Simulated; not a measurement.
Entries from a set of simulations; values are calculated unless marked as measured.

## Nb2NF2 MXene monolayer in a perpendicular field

The cell holds 5 atoms: 2 F, 2 Nb and 1 N. Cell: a = 3.252 Å, b = 3.252 Å, c = 22.680 Å, α = 90.0°, β = 90.0°, γ = 120.0°. Vacuum lies along c.

- method: plane-wave DFT, PBE-D3(BJ), built-in PAW (and 2 further levels or steps)
- program: unnamed code
- settings of one run: cutoff 420 eV, 18×18×1 k-mesh, smearing width 0.05 eV, 1 layers, stack Nb2NF2 MXene monolayer
- cost: 10 runs, 2.9 min in all on 4 threads of Intel Xeon Platinum 8375C at 2.90GHz (Ice Lake), shared host (the runs of this entry)
- notes: The program’s warnings: xc potential rough in thin density. There is no gap over 0.03 eV, with or without the field. The first relaxation ran with spin and lost its moment, and the later runs have none; other magnetic states were not tried. Spin-orbit coupling is left out. The MXene’s terminations sit over the metal atoms of its far layer; the site over carbon or nitrogen, which some compounds prefer, was not run.
- gap without field: none
- work function, upper face: 3.92 eV
- equivalent conductor thickness, atoms held: 5.05 Å
- equivalent conductor thickness, atoms relaxed: 5.63 Å

The induced dipole equals that of a perfect conductor 5.05 Å thick, while the outer atoms lie 4.68 Å apart. Letting the atoms follow the field adds 0.58 Å to the equivalent conductor thickness: the ionic part of the response.

[Hosts, paths, dates, database ids (printed as entryN), source tags and the programs' standing remarks are cut or masked in the printed files.]

[Maps of the electrostatic potential energy from the program leave out the sawtooth potential of an applied field or a dipole correction, so their vacuum need not be flat; planar profiles and work functions include it.]
